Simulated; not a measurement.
**SrFeO3 (cubic perovskite) (Pm-3m): how robust is the cRPA U?**

What does U in SrFeO3 (cubic perovskite) (Pm-3m) depend on besides the window?

Program: an electronic-structure code. Level of theory: constrained RPA on LDA, plane waves, PAW. Results are calculated unless marked as measured.

**1. Starting point**

It takes space group Pm-3m (No. 221, cubic). Conventional cell: a = 3.696 Å, b = 3.696 Å, c = 3.696 Å, α = 90.00°, β = 90.00°, γ = 90.00°. Sr has 12 O at 2.61 Å nearest. Nearest to Fe lie 6 O at 1.85 Å. O has 2 Fe at 1.85 Å and 4 Sr at 2.61 Å nearest. Farther neighbours and most contacts between anions are not listed.

The structure was relaxed with LDA. The structure type comes from a generator and need not be one that this composition takes. The structure was generated from a model, not taken from a measurement. The runs that relaxed it are not among those shown. The program's search for lower electronic states was switched off, so nothing shows that the state found is the lowest. The default PAW set here is soft_2. Its files were made with PBE.

**2. Base: Fe d + anion p, bands v11 to c3, 6×6×6 mesh, medium accuracy**

Constrained RPA screens the interaction with every transition except those inside the target bands, which a later many-body model would treat itself.

Contents of input.yaml:

```yaml
crystal:
  lattice:
    - [0.0, -3.69646055, 0.0]
    - [0.0, 0.0, 3.69646055]
    - [-3.69646055, 0.0, 0.0]
  atoms:
    - { symbol: Sr, position: [0.0, 0.0, 0.0] }
    - { symbol: Fe, position: [0.5, 0.5, 0.5] }
    - { symbol: O, position: [0.5, 0.5, 0.0] }
    - { symbol: O, position: [0.5, 0.0, 0.5] }
    - { symbol: O, position: [0.0, 0.5, 0.5] }
kpoints:
  mp_grid: { grid: [6, 6, 6] }
hamiltonian:
  xc: lda
scf:
  occupations: { method: gaussian, width: 0.08 }
  n_extra_bands: 19
  max_iter: 150
  lower_state_search: "off"
output:
  crpa:
    kmesh: [6, 6, 6]
    target_bands: [v11, c3]
    projections: [{ species: Fe, l: d, shell: 3 }, { species: O, l: p, shell: 2 }]
  local_orbitals:
    kmesh: [6, 6, 6]
    orbitals: [{ species: Fe, l: d, shell: 3 }, { species: O, l: p, shell: 2 }]
    window: { bands: [v11, c3] }
    seedname: lo
```

The run is started by

```sh
> dft run input.yaml --threads 8 --pin off --max-ram 14745MiB --backend cpu --events-out ev --progress --plain --runs-dir out
```

Numbers of over 12 decimals in the logs are rounded to 6 here.

Log:

```text
scf.n_extra_bands = 19 over 22 filled bands (N_el = 44.0): the run solves 41 bands
Engine: dft, aarch64-unknown-linux-gnu
Pseudopotentials: kind: paw
Pseudopotential: Sr, paw, valence charge 10, recommended cutoff 420 eV (normal), Sr.paw
Pseudopotential: Fe, paw, valence charge 16, recommended cutoff 420 eV (normal), Fe.paw
Pseudopotential: O, paw, valence charge 6, recommended cutoff 420 eV (normal), O.paw
Functional definition: SPW92
  exchange = slater_x
  correlation = pw_c
Crystal: 5 atoms, lattice volume = 50.508 Å³
Basis set: ecut = 420 eV, 1021 PW (Γ)
Bands: 41, of which v1, the nominal top of the filled ones, is band 22 counted from 1 (21 counted from 0)
Symmetry: 48 space group operations
Space group: Pm-3m (ITA 221), of the structure as read, at distance tolerance 3.7e-5 Å
k-points: 20 of 216
Non-local potential: Sr, projectors of the file, l = 0: 3, l = 1: 2, l = 2: 2
Non-local potential: Fe, projectors of the file, l = 0: 3, l = 1: 2, l = 2: 3, l = 3: 1
Non-local potential: O, projectors of the file, l = 0: 2, l = 1: 2, l = 2: 1
PAW form: soft (Blöchl's): semilocal exchange-correlation on the pseudo side does not see the compensation charge
PAW frozen core: Sr, regenerated for the run's functional, and the local potential with it (the file was generated under x = pbe(κ = 0.804, μ = 0.219515), c = pbe(β = 0.066725))
PAW frozen core: Fe, regenerated for the run's functional, and the local potential with it (the file was generated under x = pbe(κ = 0.804, μ = 0.219515), c = pbe(β = 0.066725))
PAW frozen core: O, regenerated for the run's functional, and the local potential with it (the file was generated under x = pbe(κ = 0.804, μ = 0.219515), c = pbe(β = 0.066725))
PAW one-centre angular grid: Sr, 110 points (default); XC on 64 Gauss nodes
PAW one-centre angular grid: Fe, 590 points (default); XC on 64 Gauss nodes
PAW one-centre angular grid: O, 110 points (default); XC on 64 Gauss nodes
Initial density: superposition of atomic densities (neutral atoms: chi_scale 0, normalization atom), corrected by the library's trained network
Initial wavefunctions: pseudopotential atomic-orbital guess
Functional: x = slater, c = lda
SCF iter   1: F=—  HF=-9532.560929 eV  |F-HF|=—  |Δ(HF+E_count)|=         —  Δρ=1.95e-2  dr2=1.57e-1  ethr=1.77e-3  ⟨swp⟩=7.5  Hψ=4057  notcnv=0  defer=163
preconditioner: auto → Kerker (q_TF=auto, 2.666 Å⁻¹)  [metal: Δε(μ)=0.036 eV  Ē_g=20.277 eV  σ=0.080 eV  W_gap=0.24  n_scr=18 (ndim 8)  ℏωp=30.5 eV  f_vac=0.000  D(μ)=4.97/eV (n_scr^D=80)]
SCF iter   2: F=—  HF=-9532.530663 eV  |F-HF|=—  |Δ(HF+E_count)|=   3.03e-2  Δρ=1.10e-2  dr2=5.85e-2  ethr=3.56e-4  ⟨swp⟩=1.9  Hψ=1086  notcnv=0  defer=201
[...]
--- Per-component energies (eV) ---
  E_band       = -288.399614
  E_kinetic    = 1124.596131
  E_local      = -4169.510924  (includes V_loc(G=0)·N_el)
  E_nonlocal   = 572.776540
  E_hartree    = 1610.914191
  E_xc         = -509.860542
  E_vxc        = -597.872987  (∫ρ·V_xc dr)
  E_paw        = -4337.175051  (= ΣΔE_a)
  E_vpaw       = -440.220269  (= ΣTr[D̂ρ^β])
  E_aug_tail   = 0.008425  (compensation charges beyond the density's cutoff)
  E_ewald      = -3825.237502
  E_core_change = 0.986436  (= ΣΔE_core)
  E_smearing   = -0.014464  (= −TS)
  E_closure    = -0.000000  (closes the sum)
  Σ components = -9532.516760   (vs F -9532.516760, Δ=0.00e0)
--- Band table (eV; the first three rows and the last of 20) ---
  k-point 0: bands = [... 18 lower, 10.4127, 10.4127, 11.1201, 11.1201, 11.1201, 12.0143, 12.0143, 17.3022, ... 15 higher]
  k-point 1: bands = [... 18 lower, 10.4276, 10.6954, 10.6954, 11.6087, 11.6087, 12.0228, 13.1007, 17.8447, ... 15 higher]
  k-point 2: bands = [... 18 lower, 10.4576, 10.5495, 10.5495, 12.0330, 12.3640, 12.3640, 14.1897, 19.0265, ... 15 higher]
  k-point 19: bands = [... 18 lower, 11.5892, 11.5892, 12.9103, 12.9103, 12.9103, 16.7154, 16.7154, 19.4113, ... 15 higher]
--- cRPA (band scheme, projected local orbitals): target bands 12..25 (1-based), 14 Wannier function(s), 6×6×6 mesh, 50 bands' worth read of 55 solved, ecut_chi 136.0 eV, v(q+G=0) probe_charge, pair densities all_electron ---
  bands read: the sum over 50 bands ends inside a degenerate multiplet in 13 slots, whose members it reads at an even weight; the widest, k=129: bands 49 to 51 (counted from 1) at 2/3 each
  χ-basis size per q: N_G = 160..192
  window electrons = 22.0000, filled by tetrahedron_uncorrected; constrained ε̄⁻¹(q = 0, 0) head = 0.346318; min gauge Gram eig = 0.7854
  Kanamori averages over each shell's own Wannier functions (sites counted from 0, functions from 1):
  Each shell's averages of U are screened by what lies outside the whole window alone: parameters of one model of all the shells.
    Site 1, 3D, 5 of 5 d orbitals (Wannier functions 1, 2, 3, 4, 5; wannier90's mr 1, 2, 3, 4, 5):
      screened: U = 11.0534 eV, U' = 9.5929 eV, J = 0.7342 eV
      screened, to within: U = 2.3e-2 eV, U' = 2.3e-2 eV, J = 1.1e-3 eV
      bare: V = 24.6645 eV, V' = 22.9007 eV, J = 0.8705 eV
    Site 2, 2P, 3 of 3 p orbitals (Wannier functions 6, 7, 8; wannier90's mr 1, 2, 3):
      screened: U = 7.7367 eV, U' = 6.2910 eV, J = 0.7212 eV
      screened, to within: U = 9.9e-3 eV, U' = 9.9e-3 eV, J = 9.2e-4 eV
      bare: V = 19.1026 eV, V' = 17.2623 eV, J = 0.9152 eV
    Site 3, 2P, 3 of 3 p orbitals (Wannier functions 9, 10, 11; wannier90's mr 1, 2, 3):
      screened: U = 7.7367 eV, U' = 6.2910 eV, J = 0.7212 eV
      screened, to within: U = 9.9e-3 eV, U' = 9.9e-3 eV, J = 9.2e-4 eV
      bare: V = 19.1026 eV, V' = 17.2623 eV, J = 0.9152 eV
    Site 4, 2P, 3 of 3 p orbitals (Wannier functions 12, 13, 14; wannier90's mr 1, 2, 3):
      screened: U = 7.7367 eV, U' = 6.2910 eV, J = 0.7212 eV
      screened, to within: U = 9.9e-3 eV, U' = 9.9e-3 eV, J = 9.2e-4 eV
      bare: V = 19.1026 eV, V' = 17.2623 eV, J = 0.9152 eV
  Hermiticity witness max|P − P†| over intra, direct and exchange elements: 7.11e-15 eV (screened), 8.88e-16 eV (bare)
  Reality witness max|Im| over intra, direct and exchange elements: 1.86e-9 eV (screened), 1.15e-9 eV (bare)
[key lines of the parts left out:]
SCF converged after 7 iterations
Free energy (F): -9532.516760 eV
Fermi energy:    12.418042 eV
```

It took 11 min on 8 threads of Arm Neoverse V2, shared host; peak memory 0.91 GiB.

Reading the cycles: dr2 is the Hartree energy of the density residual (eV), the measure of convergence; HF is the Harris–Foulkes estimate of the energy, which meets the free energy F at convergence.

Numbers from this step:

```
U                                                 : 11.05 eV
U prime (inter-orbital)                           : 9.593 eV
J                                                 : 0.7342 eV
bare V                                            : 24.66 eV
bare J                                            : 0.8705 eV
stated bound on U                                 : 0.02224 eV
U over bare V                                     : 0.4481
electrons in the window                           : 22.00
head of the constrained inverse dielectric matrix : 0.3463
least eigenvalue of the projection's overlap      : 0.7854
target functions                                  : 14
bands in the sums                                 : 50
r.m.s. miss of the model bands                    : 2.84e-4 eV
width of the target bands                         : 11.97 eV
weight of the projected orbitals in the window    : 0.9506
```

On the Fe d shell, screening brings the on-site interaction from 24.7 eV down to U = 11.05 eV.

**3. Changed: 4×4×4 mesh**

input.yaml, the sections that differ from step 2:

```yaml
output:
  crpa:
    kmesh: [4, 4, 4]
    target_bands: [v11, c3]
    projections: [{ species: Fe, l: d, shell: 3 }, { species: O, l: p, shell: 2 }]
# crystal, kpoints, hamiltonian, scf: as in step 2
```

Log:

```text
[...]
Crystal: 5 atoms, lattice volume = 50.508 Å³
Basis set: ecut = 420 eV, 1021 PW (Γ)
Bands: 41, of which v1, the nominal top of the filled ones, is band 22 counted from 1 (21 counted from 0)
[... 1 set-up line as in the run before ...]
[...]
k-points: 20 of 216
[...]
SCF iter   1: F=—  HF=-9532.560929 eV  |F-HF|=—  |Δ(HF+E_count)|=         —  Δρ=1.95e-2  dr2=1.57e-1  ethr=1.77e-3  ⟨swp⟩=7.5  Hψ=4057  notcnv=0  defer=163
[...]
SCF iter   7: F=-9532.516760 eV  HF=-9532.516760 eV  |F-HF|=4.23e-9  |Δ(HF+E_count)|=   3.35e-7  Δρ=7.36e-6  dr2=1.38e-8  ethr=2.27e-10  ⟨swp⟩=9.9  Hψ=4392  notcnv=0
SCF 1 converged in 7 iterations: F = -9532.516760 eV  dr2 = 1.38e-8
[...]
NSCF: frozen V_eff on 10 k-points
[...]
cRPA screening: q 1/64
cRPA screening: q 2/64
cRPA screening: q 8/64 (q-point 3)
cRPA screening: q 11/64 (q-point 6)
cRPA screening: q 17/64 (q-point 7)
[...]
χ-basis size per q: N_G = 160..192
[...]
screened: U = 11.0824 eV, U' = 9.6210 eV, J = 0.7340 eV
      screened, to within: U = 2.2e-2 eV, U' = 2.2e-2 eV, J = 1.1e-3 eV
      bare: V = 24.6718 eV, V' = 22.9079 eV, J = 0.8705 eV
    Site 2, 2P, 3 of 3 p orbitals (Wannier functions 6, 7, 8; wannier90's mr 1, 2, 3):
      screened: U = 7.7463 eV, U' = 6.3006 eV, J = 0.7212 eV
      screened, to within: U = 9.8e-3 eV, U' = 9.7e-3 eV, J = 9.2e-4 eV
      bare: V = 19.1159 eV, V' = 17.2755 eV, J = 0.9153 eV
    Site 3, 2P, 3 of 3 p orbitals (Wannier functions 9, 10, 11; wannier90's mr 1, 2, 3):
      screened: U = 7.7463 eV, U' = 6.3006 eV, J = 0.7212 eV
      screened, to within: U = 9.8e-3 eV, U' = 9.7e-3 eV, J = 9.2e-4 eV
      bare: V = 19.1159 eV, V' = 17.2755 eV, J = 0.9153 eV
    Site 4, 2P, 3 of 3 p orbitals (Wannier functions 12, 13, 14; wannier90's mr 1, 2, 3):
      screened: U = 7.7463 eV, U' = 6.3006 eV, J = 0.7212 eV
      screened, to within: U = 9.8e-3 eV, U' = 9.7e-3 eV, J = 9.2e-4 eV
      bare: V = 19.1159 eV, V' = 17.2755 eV, J = 0.9153 eV
[...]
[key lines of the parts left out:]
SCF converged after 7 iterations
Free energy (F): -9532.516760 eV
Fermi energy:    12.418042 eV
```

Elapsed: 84 s, on 8 threads; peak memory 0.72 GiB.

This step gave:

| Property | Result |
| --- | --- |
| U | 11.08 eV |
| U prime (inter-orbital) | 9.621 eV |
| J | 0.7340 eV |
| bare V | 24.67 eV |
| bare J | 0.8705 eV |
| stated bound on U | 0.02171 eV |
| U over bare V | 0.4492 |
| electrons in the window | 22.00 |
| head of the constrained inverse dielectric matrix | 0.3474 |
| least eigenvalue of the projection's overlap | 0.7854 |
| target functions | 14 |
| bands in the sums | 50 |
| width of the target bands | 11.97 eV |
| weight of the projected orbitals in the window | 0.9506 |

On the Fe d shell, screening brings the on-site interaction from 24.7 eV down to U = 11.08 eV.

**4. Changed: 2×2×2 mesh**

Edit input.yaml of step 3 so:

```diff
@@ -22,3 +22,3 @@
   crpa:
-    kmesh: [4, 4, 4]
+    kmesh: [2, 2, 2]
     target_bands: [v11, c3]
```

Log:

```text
[...]
Crystal: 5 atoms, lattice volume = 50.508 Å³
Basis set: ecut = 420 eV, 1021 PW (Γ)
Bands: 41, of which v1, the nominal top of the filled ones, is band 22 counted from 1 (21 counted from 0)
[... 1 set-up line as in the run before ...]
[...]
k-points: 20 of 216
[...]
screened: U = 7.7520 eV, U' = 6.2966 eV, J = 0.7251 eV
      screened, to within: U = 9.0e-3 eV, U' = 9.0e-3 eV, J = 9.8e-4 eV
      bare: V = 19.3240 eV, V' = 17.4724 eV, J = 0.9194 eV
    Site 4, 2P, 3 of 3 p orbitals (Wannier functions 12, 13, 14; wannier90's mr 1, 2, 3):
      screened: U = 7.7520 eV, U' = 6.2966 eV, J = 0.7251 eV
      screened, to within: U = 9.0e-3 eV, U' = 9.0e-3 eV, J = 9.8e-4 eV
      bare: V = 19.3240 eV, V' = 17.4724 eV, J = 0.9194 eV
[...]
[key lines of the parts left out:]
SCF converged after 7 iterations
Free energy (F): -9532.516760 eV
Fermi energy:    12.418042 eV
```

It took 8 s on 8 threads; peak memory 0.63 GiB.

Numbers from this step:

```yaml
u: 11.19 eV
u_prime_inter_orbital: 9.722 eV
j: 0.7355 eV
bare_v: 24.78 eV
bare_j: 0.8726 eV
stated_bound_on_u: 0.01479 eV
u_over_bare_v: 0.4516
electrons_in_the_window: 22
head_of_the_constrained_inverse_dielectric_matrix: 0.3315
least_eigenvalue_of_the_projection_s_overlap: 0.7854
target_functions: 14
bands_in_the_sums: 50
width_of_the_target_bands: 11.97 eV
weight_of_the_projected_orbitals_in_the_window: 0.9506
```

On the Fe d shell, screening brings the on-site interaction from 24.8 eV down to U = 11.19 eV.

**5. Changed: sums over states**

Edit input.yaml of step 4 so:

```diff
@@ -22,4 +22,7 @@
   crpa:
-    kmesh: [2, 2, 2]
+    kmesh: [6, 6, 6]
     target_bands: [v11, c3]
     projections: [{ species: Fe, l: d, shell: 3 }, { species: O, l: p, shell: 2 }]
+    accuracy: sum_over_states
+    n_empty_bands: 88
+    ecut_chi: 136
```

Log:

```text
[...]
Crystal: 5 atoms, lattice volume = 50.508 Å³
Basis set: ecut = 420 eV, 1021 PW (Γ)
Bands: 41, of which v1, the nominal top of the filled ones, is band 22 counted from 1 (21 counted from 0)
[... 1 set-up line as in the run before ...]
[...]
k-points: 20 of 216
[...]
screened: U = 7.8402 eV, U' = 6.2957 eV, J = 0.7699 eV
      bare: V = 19.1026 eV, V' = 17.2623 eV, J = 0.9152 eV
    Site 3, 2P, 3 of 3 p orbitals (Wannier functions 9, 10, 11; wannier90's mr 1, 2, 3):
      screened: U = 7.8402 eV, U' = 6.2957 eV, J = 0.7699 eV
      bare: V = 19.1026 eV, V' = 17.2623 eV, J = 0.9152 eV
    Site 4, 2P, 3 of 3 p orbitals (Wannier functions 12, 13, 14; wannier90's mr 1, 2, 3):
      screened: U = 7.8402 eV, U' = 6.2957 eV, J = 0.7699 eV
      bare: V = 19.1026 eV, V' = 17.2623 eV, J = 0.9152 eV
[...]
[key lines of the parts left out:]
SCF converged after 7 iterations
Free energy (F): -9532.516760 eV
Fermi energy:    12.418042 eV
```

Elapsed: 49 s, on 8 threads; peak memory 1.1 GiB; 5.7 min of CPU time.

This variant gives U = 11.20 eV against 11.05 eV. It is a finite sum over empty states with no bound on its error and stays out of the table below.

**6. Changed: accuracy low**

Edit input.yaml of step 5 so:

```diff
@@ -25,4 +25,2 @@
     projections: [{ species: Fe, l: d, shell: 3 }, { species: O, l: p, shell: 2 }]
-    accuracy: sum_over_states
-    n_empty_bands: 88
-    ecut_chi: 136
+    accuracy: low
```

Log:

```text
[...]
Crystal: 5 atoms, lattice volume = 50.508 Å³
Basis set: ecut = 420 eV, 1021 PW (Γ)
Bands: 41, of which v1, the nominal top of the filled ones, is band 22 counted from 1 (21 counted from 0)
[... 1 set-up line as in the run before ...]
[...]
k-points: 20 of 216
[...]
screened: U = 7.7060 eV, U' = 6.2654 eV, J = 0.7184 eV
      screened, to within: U = 1.5e-1 eV, U' = 1.5e-1 eV, J = 1.6e-2 eV
      bare: V = 19.1026 eV, V' = 17.2623 eV, J = 0.9152 eV
    Site 4, 2P, 3 of 3 p orbitals (Wannier functions 12, 13, 14; wannier90's mr 1, 2, 3):
      screened: U = 7.7060 eV, U' = 6.2654 eV, J = 0.7184 eV
      screened, to within: U = 1.5e-1 eV, U' = 1.5e-1 eV, J = 1.6e-2 eV
      bare: V = 19.1026 eV, V' = 17.2623 eV, J = 0.9152 eV
[...]
[key lines of the parts left out:]
SCF converged after 7 iterations
Free energy (F): -9532.516760 eV
Fermi energy:    12.418042 eV
```

The job ended after 4.7 min (8 threads; peak memory 0.86 GiB; 35 min of CPU time).

This step gave:

* U: 10.93 eV
* U prime (inter-orbital): 9.481 eV
* J: 0.7304 eV
* bare V: 24.66 eV
* bare J: 0.8705 eV
* stated bound on U: 0.4071 eV
* U over bare V: 0.4433
* electrons in the window: 22.00
* head of the constrained inverse dielectric matrix: 0.3463
* least eigenvalue of the projection's overlap: 0.7854
* target functions: 14
* bands in the sums: 50
* width of the target bands: 11.97 eV
* weight of the projected orbitals in the window: 0.9506

On the Fe d shell, screening brings the on-site interaction from 24.7 eV down to U = 10.93 eV.

**7. Changed: r2SCAN**

This step: constrained RPA on r2SCAN, plane waves, PAW.

Edit input.yaml of step 6 so:

```diff
@@ -14,3 +14,3 @@
 hamiltonian:
-  xc: lda
+  xc: r2scan
 scf:
@@ -25,2 +25 @@
     projections: [{ species: Fe, l: d, shell: 3 }, { species: O, l: p, shell: 2 }]
-    accuracy: low
```

Log:

```text
[...]
Crystal: 5 atoms, lattice volume = 50.508 Å³
Basis set: ecut = 500 eV, 1309 PW (Γ), exchange–correlation on 108×108×108 points (64 copies of the dense FFT grid, shifted against one another)
Bands: 41, of which v1, the nominal top of the filled ones, is band 22 counted from 1 (21 counted from 0)
[... 1 set-up line as in the run before ...]
[...]
k-points: 20 of 216
[...]
screened: U = 8.3335 eV, U' = 6.8569 eV, J = 0.7383 eV
      screened, to within: U = 1.1e-2 eV, U' = 1.1e-2 eV, J = 9.9e-4 eV
      bare: V = 19.2368 eV, V' = 17.3748 eV, J = 0.9284 eV
    Site 4, 2P, 3 of 3 p orbitals (Wannier functions 12, 13, 14; wannier90's mr 1, 2, 3):
      screened: U = 8.3335 eV, U' = 6.8569 eV, J = 0.7383 eV
      screened, to within: U = 1.1e-2 eV, U' = 1.1e-2 eV, J = 9.9e-4 eV
      bare: V = 19.2368 eV, V' = 17.3748 eV, J = 0.9284 eV
[...]
[key lines of the parts left out:]
SCF converged after 10 iterations
Free energy (F): -9748.628775 eV
Fermi energy:    12.323704 eV
```

The job ended after 14 min (8 threads; peak memory 1.1 GiB; 1.8 h of CPU time).

Numbers from this step:

- U: 11.85 eV
- U prime (inter-orbital): 10.36 eV
- J: 0.7526 eV
- bare V: 24.97 eV
- bare J: 0.8873 eV
- stated bound on U: 0.02084 eV
- U over bare V: 0.4746
- electrons in the window: 22.00
- head of the constrained inverse dielectric matrix: 0.3765
- least eigenvalue of the projection's overlap: 0.7962
- target functions: 14
- bands in the sums: 50
- width of the target bands: 12.51 eV
- weight of the projected orbitals in the window: 0.9545

On the Fe d shell, screening brings the on-site interaction from 25.0 eV down to U = 11.85 eV.

**8. Side by side**

Times are wall times on 8 threads of Arm Neoverse V2, shared host, good to a factor of about two.

```tsv
run	bare V (eV)	U (eV)	J (eV)	bound on U (eV)	width (eV)	time
target window	24.66	11.053	0.734	0.0222	11.97	11 min
4×4×4 mesh	24.67	11.082	0.734	0.0217	11.97	84 s
2×2×2 mesh	24.78	11.191	0.735	0.0148	11.97	8 s
accuracy low	24.66	10.933	0.730	0.4071	11.97	4.7 min
r2SCAN	24.97	11.848	0.753	0.0208	12.51	14 min
```

**9. Results**

| Item | Value |
| --- | --- |
| target window | U 11.05 eV, J 0.73 eV |
| 4×4×4 mesh | U 11.08 eV, J 0.73 eV |
| 2×2×2 mesh | U 11.19 eV, J 0.74 eV |
| accuracy low | U 10.93 eV, J 0.73 eV |
| r2SCAN | U 11.85 eV, J 0.75 eV |

In words: 4×4×4 mesh moves U by +0.03 eV (within the solver's bounds, for the mean over orbitals) at 0.12 times the time. 2×2×2 mesh moves U by +0.14 eV at 0.012 times the time. Accuracy low moves U by −0.12 eV (within the solver's bounds, for the mean over orbitals) at 0.42 times the time. r2SCAN moves U by +0.79 eV. The printed bound covers the solver alone, not the mesh, and no denser mesh than the base was run. The parent state is non-magnetic and the interaction static (zero frequency); U depends on the window and the orbitals, so it belongs to this model alone. A window that holds the anion p bands defines a model with explicit ligands; its U belongs to that model and is not the U of DFT+U.

[Paths, hosts, dates, memory and timing lines, banners, echoed tables and standing remarks are left out of the program output.]

[Logs are printed without paths, hosts, clocks, repeated set-up lines and the standing remarks that a program may print on its own settings, such as how far it seeks lower states.]

[Runs of the session that timed out or met a known fault of the program may be left out.]

[Hosts, paths, dates, database ids (printed as entryN), source tags and the programs' standing remarks are cut or masked in the printed files.]
